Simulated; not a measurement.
# How fast states decay through BrCl2F

Wanted: the relaxed cell of BrCl2F, its band edges and its decay constants. It is built by putting F for part of the Br in the BrCl structure of space group Cmc2_1, with the volume rescaled by atomic radii. The parent structure comes from the Materials Project.

Main program and level: unnamed code; r2SCAN DFT, plane waves, PAW files, in the first sound run; inputs show where later runs differ.

Most raw output is cut from this account.

The structure was built from a prototype and need not be the compound's stable phase.

## Step 1: The structure

The structure is monoclinic, space group Cm (No. 8). Conventional cell: a = 4.627 Å, b = 7.406 Å, c = 7.194 Å, α = 90.00°, β = 90.00°, γ = 90.00°. Nearest to Br lie 2 Cl at 2.19 to 2.26 Å. Nearest to F lie 1 Cl at 2.19 Å. Cl has 1 F at 2.19 Å and 1 Br at 2.26 Å nearest. Cl has 1 Br at 2.19 Å nearest. It derives from BrCl. F for part of the Br in the BrCl structure of space group Cmc2_1. Farther neighbours and most contacts between anions are not listed.

Structure file:

```cif
data_structure
_symmetry_space_group_name_H-M 'P 1'
_symmetry_Int_Tables_number 1
_cell_length_a 4.3661
_cell_length_b 4.3661
_cell_length_c 7.1940
_cell_angle_alpha 90.000
_cell_angle_beta 90.000
_cell_angle_gamma 63.993
_cell_volume 123.25
loop_
_atom_site_label
_atom_site_type_symbol
_atom_site_fract_x
_atom_site_fract_y
_atom_site_fract_z
_atom_site_occupancy
Br1 Br 0.00614 0.99386 0.62652 1
F2 F 0.99386 0.00614 0.12652 1
Cl3 Cl 0.71749 0.28251 0.37348 1
Cl4 Cl 0.28251 0.71749 0.87348 1
```

## Step 2: Relaxing the new crystal

The substituted atoms don't fit the parent's cell, so cell and atoms relax together. A small smearing keeps the run stable in case the gap closes on the way.

Contents of input.yaml:

```yaml
crystal:
  lattice:
    - [3.7027791546, -2.3134174096, 0.0]
    - [3.7027791546, 2.3134174096, 0.0]
    - [0.0, 0.0, 7.1940460127]
  atoms:
    - { symbol: Br, position: [0.006143, 0.993857, 0.626524] }
    - { symbol: F, position: [0.993857, 0.006143, 0.126524] }
    - { symbol: Cl, position: [0.717494, 0.282506, 0.373476] }
    - { symbol: Cl, position: [0.282506, 0.717494, 0.873476] }
kpoints:
  mp_grid: { grid: [6, 6, 4] }
scf:
  occupations: { method: gaussian, width: 0.03 }
hamiltonian:
  xc: r2scan
output:
  forces: true
  stress: true
relax:
  f_tol: 0.02
  max_steps: 60
  cell: {}
```

Run with:

```console
dft run input.yaml --threads 2 --pin off --max-ram 4096MiB --backend cpu --events-out ev --progress --plain --runs-dir out
```

Run time: 3.7 min. Hardware: 2 threads of Arm Neoverse V2, shared host; peak memory 0.58 GiB; 7.3 min of CPU time.

The steps of the relaxation:

| step | energy less that of the first step (eV) | largest force component (eV/Å) | pressure (GPa) | volume (Å³) |
| --- | --- | --- | --- | --- |
| 1 | 0.0000 | 2.1208 | 0.78 | 123.25 |
| 2 | -0.3938 | 0.9946 | -0.62 | 118.00 |
| 3 | -0.4600 | 0.7292 | 1.54 | 108.95 |
| 4 | -0.5298 | 0.3963 | -0.21 | 109.12 |
| 5 | -0.5877 | 0.5780 | -0.56 | 104.82 |
| 6 | -0.6735 | 0.7954 | -0.53 | 100.99 |
| 7 | -0.7795 | 1.0238 | -0.21 | 97.78 |
| 8 | -0.9098 | 1.6377 | 2.89 | 93.85 |
| 9 | -1.0977 | 0.4462 | -0.07 | 100.75 |
| 10 | -1.1300 | 0.4519 | 0.78 | 103.91 |
| 11 | -1.1777 | 0.2837 | 0.09 | 103.41 |
| 12 | -1.2129 | 0.2715 | -0.16 | 103.52 |
| 13 | -1.1921 | 0.5640 | 0.86 | 102.11 |
| 14 | -1.2271 | 0.2083 | 0.07 | 103.32 |
| 15 | -1.2349 | 0.1461 | 0.12 | 103.60 |
| 16 | -1.2402 | 0.0475 | 0.12 | 104.09 |
| 17 | -1.2410 | 0.0271 | -0.01 | 104.49 |
| 18 | -1.2413 | 0.0245 | 0.00 | 104.71 |
| 19 | -1.2416 | 0.0196 | -0.03 | 105.22 |
| 20 | -1.2413 | 0.0355 | -0.01 | 105.41 |
| 21 | -1.2417 | 0.0137 | -0.01 | 105.17 |
| 22* | -1.2382 | 0.0156 | -0.01 | 105.17 |

Relaxation steps marked * repeat the geometry before them on a plane-wave basis chosen anew for their cell, so energy and pressure can jump there. Relaxation steps 13, 20 were tried and not accepted.

The run keeps the 2 symmetry operations that it works with, so distortions that break them were not tested.

| cell as run | before | after | change |
| --- | --- | --- | --- |
| a (Å) | 4.366 | 3.975 | -8.9 % |
| b (Å) | 4.366 | 3.975 | -8.9 % |
| c (Å) | 7.194 | 7.389 | +2.7 % |
| α (°) | 90.00 | 89.88 | -0.1 % |
| β (°) | 90.00 | 90.12 | +0.1 % |
| γ (°) | 63.99 | 64.24 | +0.4 % |
| volume (Å³/atom) | 30.81 | 26.29 | -14.7 % |

The atoms that moved most (Å, as changes of fractional coordinates times the final cell):

| atom | dx | dy | dz | length |
| --- | --- | --- | --- | --- |
| F2 | 0.000 | 0.749 | 0.287 | 0.802 |
| Cl4 | 0.000 | -0.693 | -0.066 | 0.696 |
| Br1 | 0.000 | -0.678 | -0.048 | 0.679 |
| Cl3 | 0.000 | 0.622 | -0.173 | 0.645 |

The relaxed structure:

```xyz
4
Lattice="3.3669 -2.1135 -0.0046 3.3669 2.1135 0.0046 0.0000 0.0142 7.3893" Properties=species:S:1:pos:R:3 pbc="T T T"
Br    3.3669    1.4189    4.5861
F     3.3669   -1.3367    1.2170
Cl    3.3669   -0.2926    2.5852
Cl    3.3669    0.2387    6.3902
```

Numbers from this step:

| Property | Result |
| --- | --- |
| free energy | -5767.7103 eV |
| Fermi energy | 1.393 eV |
| pressure | -0.007645 GPa |

The largest force component on a free atom ends at 0.016 eV/Å.

## Step 3: Band edges

The energy window and the wavevectors of the next steps follow from the band edges, so these are searched first, off the mesh as well.

Contents of input.yaml:

```yaml
crystal:
  lattice:
    - [3.3669401602, -2.1135189507, -0.0045515202]
    - [3.3669401602, 2.1135189507, 0.0045515202]
    - [0.0, 0.0141538857, 7.3892945272]
  atoms:
    - { symbol: Br, position: [0.1664134216, 0.8335865784, 0.6202359835] }
    - { symbol: F, position: [0.8167848602, 0.1832151398, 0.1650941201] }
    - { symbol: Cl, position: [0.5703837751, 0.4296162249, 0.3499381211] }
    - { symbol: Cl, position: [0.4464179432, 0.5535820568, 0.8647317753] }
kpoints:
  mp_grid: { grid: [6, 6, 4] }
  band_path: { path: [VBM, CBM], npoints: 30 }
scf:
  occupations: { method: fixed }
hamiltonian:
  xc: r2scan
output:
  eigenvalues: true
  write_potential: true
  write_density: true
  volumetric_format: npy
  elf: true
```

Elapsed: 33 s, on 2 threads; peak memory 0.51 GiB.

This step gave:

* Fermi energy: 0.1544 eV
* gap on the k-mesh: 2.476 eV
* gap on path: 2.476 eV, by band count; negative where bands overlap
* direct gap on path: 2.493 eV
* edge places on path: 0, 0.4252 1/A along the path

The electronic bands at the labelled points (eV, zero at the Fermi level (highest filled level under fixed occupations); v1 is the highest filled band, c1 the lowest empty one):

| point | v4 | v3 | v2 | v1 | c1 | c2 | c3 |
| --- | --- | --- | --- | --- | --- | --- | --- |
| VBM | -1.25 | -0.66 | -0.58 | 0.00 | 2.63 | 3.31 | 7.27 |
| halfway | -1.23 | -0.77 | -0.56 | -0.01 | 2.54 | 3.31 | 7.45 |
| CBM | -1.17 | -0.92 | -0.54 | -0.02 | 2.48 | 3.29 | 7.69 |

ELF in the ac plane of the conventional cell at fractional y = 0.000, with atoms of Br and F and Cl within 0.2 Å of it. It is the smooth field of the valence electrons, not physical close to the nuclei.

Ten even steps from '0' (0.00) to '9' (0.91), each cell a mean:
```
01699987631000
03799987874100
02689746997300
01478547998300
22467668996101
66667778873014
98677765531048
95126642100279
82005752000279
71027862000269
74369851111037
67798633464113
24665346898510
01222466899840
00015775689840
00037996467520
00048998555321
30027998666666
72014775467788
73001221367679
62000000378778
41000000268876
10024421025653
00268874100110
```
Columns run along a (4.2 Å), rows up along c (7.4 Å), edges of the conventional cell, whose origin can differ from the input's. Atoms in or near the plane, at fractional coordinates: Br at (0.17, 0.62), F at (0.82, 0.17), Cl at (0.57, 0.35), Cl at (0.45, 0.86).

Valence density in the ac plane of the conventional cell at fractional y = 0.000, with atoms of Br and F and Cl within 0.2 Å of it. It is the smooth field of the valence electrons, not physical close to the nuclei.

Ten steps, logarithmic in the rise over the least value, from '_' (0 e/Å³) to '@' (11 e/Å³), each cell a mean:
```
____..::--==++==--::..______
____..--++++++++==--..______
____::==++++::++++==::______
__..::==++++::++++==::______
....::==++++++++++--::______
::----====++++==--::..____..
============--::::..____..::
++==========::....______::--
++==::--====::..______..::==
====::==++==::..______..::--
======++++==::....______..--
--========--::::::::......::
..::::::::::--======--::....
____....::--==++++++==--..__
______..::==++====++++--..__
______..::==**==..++++--..__
______..::==++++==++++--::..
..______..--==++++++++++==--
::..______..::--==++##%%%%++
--..________....--++%%@@@@##
--..__________..::++%%@@%%**
..______________..--**##**==
__________........::------::
______..::::::::........____
```
Columns run along a (4.2 Å), rows up along c (7.4 Å), edges of the conventional cell, whose origin can differ from the input's. Atoms in or near the plane, at fractional coordinates: Br at (0.17, 0.62), F at (0.82, 0.17), Cl at (0.57, 0.35), Cl at (0.45, 0.86).

Electrostatic potential energy in the ac plane of the conventional cell at fractional y = 0.000, with atoms of Br and F and Cl within 0.2 Å of it. With pseudopotentials it is smooth inside the atoms' cores, unlike the true potential.

Values in eV, 24 rows by 14 columns, each cell a mean:
```
  8   7   7   4  -2 -13 -21 -16  -5   2   6   7   7   8
  7   7   5   0 -18 -38 -46 -41 -22  -2   4   7   7   7
  7   6   4  -6 -31 -50 -56 -51 -33  -7   4   6   7   7
  6   5   3  -7 -33 -51 -56 -50 -31  -6   4   7   7   7
  5   3   1  -5 -22 -41 -46 -38 -18   0   5   7   7   6
  1  -2  -6  -7  -9 -17 -21 -14  -2   4   6   7   6   4
 -9 -29 -40 -34 -17  -6  -2   1   4   6   7   6   5   1
-33 -59 -62 -61 -43 -11   0   4   5   6   6   6   4  -3
-49 -63 -63 -63 -55 -18   0   4   6   6   6   5   2  -9
-47 -63 -63 -63 -51 -15   1   5   6   6   6   5   2  -8
-27 -54 -61 -55 -31  -6   2   4   5   6   6   5   3  -3
 -6 -19 -26 -19  -6   0   2   2   3   4   5   5   4   1
  1  -1  -1   0   1   0  -4 -10 -11  -4   2   5   5   4
  4   4   4   3   2  -4 -21 -38 -38 -27  -8   2   5   5
  6   6   6   5   2 -11 -37 -52 -53 -44 -23  -2   4   6
  7   7   7   6   2 -12 -40 -54 -57 -50 -29  -4   4   6
  7   7   7   7   4  -6 -30 -47 -52 -44 -22  -3   4   6
  7   8   8   7   6   2 -10 -27 -32 -23 -13 -11  -4   5
  7   8   8   8   7   5   2  -2  -5 -10 -32 -41 -33 -10
  6   8   8   8   8   7   6   4   3 -13 -40 -46 -41 -23
  6   8   8   8   8   7   7   6   5  -7 -33 -42 -39 -19
  7   8   8   8   7   7   7   7   6   4 -12 -24 -20  -1
  7   8   8   8   7   6   5   5   6   6   6   3   4   6
  8   8   8   7   5   2   1   1   3   5   6   7   7   8
```
Columns run along a (4.2 Å; values clipped at the 3rd and 97th percentile), rows up along c (7.4 Å), edges of the conventional cell, whose origin can differ from the input's. Atoms in or near the plane, at fractional coordinates: Br at (0.17, 0.62), F at (0.82, 0.17), Cl at (0.57, 0.35), Cl at (0.45, 0.86).

The searched edges give 2.48 eV, as on the mesh.

## Step 4: Complex bands

This step: r2SCAN DFT, plane waves, PAW files; complex bands by layer matching along the plane's normal.

The same crystal is laid in a cell whose first two vectors span the (001) plane (indices of the standard conventional cell, whose axes can be ordered otherwise than in the bulk input). At fixed energy and wavevector in the plane the solver finds all kz, real and complex. A few wavevectors are listed, (0, 0) and (0.5, 0) in units of the plane's reciprocal vectors; the slowest state needn't be among them.

Contents of input.yaml:

```yaml
crystal:
  lattice:
    - [3.975332579, 0.0, 0.0]
    - [1.727981957, 3.580132326, 0.0]
    - [-0.015985336, 0.025465372, 7.389246912]
  atoms:
    - { symbol: Br, position: [0.1664134216, 0.8335865784, 0.6202359835] }
    - { symbol: F, position: [0.8167848602, 0.1832151398, 0.1650941201] }
    - { symbol: Cl, position: [0.5703837751, 0.4296162249, 0.3499381211] }
    - { symbol: Cl, position: [0.4464179432, 0.5535820568, 0.8647317753] }
kpoints:
  mp_grid: { grid: [6, 6, 4] }
scf:
  occupations: { method: fixed }
hamiltonian:
  xc: r2scan
output:
  eigenvalues: true
  transmission:
    leads: [[0, 0]]
    kpoints: [[0.0, 0.0], [0.5, 0.0]]
    e_range: [-1.0, 3.48]
    de: 0.09
```

It took 22 s on 2 threads; peak memory 0.57 GiB.

Numbers from this step:

| Property | Result |
| --- | --- |
| level to which the leads are filled | 1.238 eV from the Fermi level |
| decay constant at the filling level, zone centre | 0.5061 Å⁻¹ |
| decay constant at the filling level, slowest listed point | 0.3732 Å⁻¹ |

K parallel (0, 0); values up to 1.5 1/Å, a degenerate pair printed once or twice; energies at which all values exceed this have no row. The Im kz of the slowest decaying states by energy, zero at the highest filled level on the SCF mesh:

| energy (eV) | decay 1 (Å⁻¹) | decay 2 (Å⁻¹) | decay 3 (Å⁻¹) | decay 4 (Å⁻¹) |
| --- | --- | --- | --- | --- |
| -1.00 | 0.100 | 0.543 | 0.546 | - |
| -0.82 | 0.480 | 0.560 | - | - |
| -0.55 | 0.197 | 0.571 | 1.49 | - |
| -0.37 | 0.306 | 0.404 | 0.573 | 1.46 |
| -0.10 | 0.381 | 0.403 | 0.570 | 1.42 |
| -0.01 | 0.427 | 0.568 | 1.41 | - |
| 0.08 | 0.449 | 0.450 | 0.566 | 1.39 |
| 0.35 | 0.503 | 0.557 | 0.739 | 1.34 |
| 0.53 | 0.530 | 0.549 | 0.860 | 1.29 |
| 0.80 | 0.536 | 0.563 | 1.07 | 1.16 |
| 0.98 | 0.525 | 0.580 | 1.13 | 1.43 |
| 1.16 | 0.513 | 0.595 | 1.15 | 1.42 |
| 1.43 | 0.491 | 0.612 | 1.17 | 1.40 |
| 1.61 | 0.472 | 0.621 | 1.17 | 1.38 |
| 1.88 | 0.437 | 0.632 | 1.18 | 1.36 |
| 2.06 | 0.406 | 0.638 | 1.19 | 1.35 |
| 2.33 | 0.331 | 0.645 | 1.19 | 1.32 |
| 2.51 | 0.389 | 0.648 | 1.19 | 1.31 |
| 2.78 | 0.198 | 0.380 | 0.651 | 1.19 |
| 2.96 | 0.243 | 0.353 | 0.652 | 1.19 |
| 3.23 | 0.221 | 0.226 | 0.652 | 1.19 |
| 3.41 | 0.259 | 0.652 | 1.19 | 1.25 |

K parallel (0.5, 0); values up to 1.5 1/Å, a degenerate pair printed once or twice; energies at which all values exceed this have no row. Table of Im kz of the slowest decaying states by energy, zero at the highest filled level on the SCF mesh:

| energy (eV) | decay 1 (Å⁻¹) | decay 2 (Å⁻¹) | decay 3 (Å⁻¹) | decay 4 (Å⁻¹) |
| --- | --- | --- | --- | --- |
| -1.00 | 0.237 | 0.429 | 1.07 | 1.39 |
| -0.82 | 0.139 | 0.207 | 0.285 | 1.06 |
| -0.64 | 0.223 | 1.04 | 1.33 | - |
| -0.46 | 0.100 | 0.297 | 1.03 | 1.30 |
| -0.28 | 0.230 | 0.371 | 1.02 | 1.27 |
| -0.10 | 0.0678 | 0.457 | 0.507 | 1.01 |
| -0.01 | 0.158 | 0.493 | 0.566 | 0.997 |
| 0.08 | 0.201 | 0.528 | 0.613 | 0.986 |
| 0.26 | 0.254 | 0.603 | 0.695 | 0.948 |
| 0.44 | 0.290 | 0.701 | 0.818 | 1.10 |
| 0.62 | 0.316 | 0.775 | 0.852 | 1.07 |
| 0.80 | 0.337 | 0.735 | 0.974 | 1.05 |
| 0.98 | 0.354 | 0.716 | 1.03 | 1.04 |
| 1.16 | 0.367 | 0.638 | 0.770 | 1.02 |
| 1.25 | 0.373 | 0.608 | 0.791 | 1.02 |
| 1.43 | 0.383 | 0.562 | 0.818 | 1.01 |
| 1.61 | 0.390 | 0.523 | 0.838 | 1.00 |
| 1.79 | 0.396 | 0.485 | 0.853 | 0.996 |
| 1.97 | 0.400 | 0.446 | 0.865 | 0.989 |
| 2.15 | 0.401 | 0.402 | 0.874 | 0.983 |
| 2.33 | 0.346 | 0.403 | 0.881 | 0.976 |
| 2.51 | 0.269 | 0.403 | 0.886 | 0.970 |
| 2.69 | 0.118 | 0.404 | 0.889 | 0.965 |
| 2.87 | 0.407 | 0.890 | 0.959 | 1.14 |
| 3.05 | 0.124 | 0.413 | 0.889 | 0.955 |
| 3.23 | 0.162 | 0.424 | 0.886 | 0.951 |
| 3.41 | 0.131 | 0.438 | 0.881 | 0.947 |

At the listed wavevectors the last open channel is at -0.01 eV and the next at +2.51 eV on the grid. At +1.25 eV, the grid energy nearest the filling level (the middle of the gap on the SCF mesh), the slowest state at the listed wavevectors decays with κ = 0.373 Å⁻¹, its amplitude falling by e over 2.7 Å. Through 1 nm of this crystal that state's transmission falls by exp(−2 × 0.373 Å⁻¹ × 10 Å) = 5.7e-4.

## Step 5: Summary of results

```json
{
 "band gap": "2.48 eV",
 "least decay constant at mid-gap, normal to (001)": "0.373 Å⁻¹"
}
```

**Reading.** With r2SCAN, the slowest decay at the wavevectors tried is κ = 0.373 Å⁻¹, normal to (001). Through such a film the transmission near mid-gap falls as exp(−2κd), a factor of ten every 3.1 Å. A free electron under a barrier of half the gap would need a mass of 0.43 mₑ to decay at this rate. The slowest decay isn't at the zone centre. The compound is made up by substitution; its stability against other phases and against distortions of the cell's symmetry was not tested. r2SCAN still narrows gaps, if less than LDA and GGA do, so real decay constants are likely larger.

[Logs are printed without paths, hosts, clocks, repeated set-up lines and the standing remarks that a program may print on its own settings, such as how far it seeks lower states.]

[Hosts, paths, dates, database ids (printed as entryN), source tags and the programs' standing remarks are cut or masked in the printed files.]

[New means built here by substitution; the compound itself may be known and measured.]
